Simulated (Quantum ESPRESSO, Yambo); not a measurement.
An input for Quantum ESPRESSO 7.5 (BP (honeycomb monolayer)):

```
&control
  calculation = 'nscf'
  prefix = 'x'
  outdir = 'o'
  pseudo_dir = 'pseudo'
/
&system
  ibrav = 0
  nat = 2
  ntyp = 2
  ecutwfc = 68.0
  nbnd = 81
  force_symmorphic = .true.
/
&electrons
  conv_thr = 1e-9
  electron_maxstep = 80
  diago_full_acc = .true.
  diago_thr_init = 5e-6
/
ATOMIC_SPECIES
  B 10.81 B.upf
  P 30.974 P.upf
CELL_PARAMETERS angstrom
  3.2129855102 -0.0000000000 0.0000000000
  -1.6064927551 2.7825270738 0.0000000000
  0.0000000000 0.0000000000 14.0000000000
ATOMIC_POSITIONS crystal
  B 0.3333333333 0.6666666667 0.5000000000
  P 0.6666666667 0.3333333333 0.5000000000
K_POINTS automatic
  15 15 1 0 0 0
```

```sh
OMP_NUM_THREADS=1 mpirun -n 4 pw.x -nk 4 -in pw.in > pw.out
```

**Question.** Estimate wall time and host memory on 4 MPI ranks of Arm Neoverse V1, shared host.

It took 31 s; on shared hardware allow 15 s to 61 s. Peak host memory was 0.46 GiB.

[Paths, hosts, dates, memory and timing lines, banners, echoed tables and standing remarks are left out of the program output.]

[Logs are printed without paths, hosts, clocks, repeated set-up lines and the standing remarks that a program may print on its own settings, such as how far it seeks lower states.]

[Runs of the session that timed out or met a known fault of the program may be left out.]

[Hosts, paths, dates, database ids (printed as entryN), source tags and the programs' standing remarks are cut or masked in the printed files.]
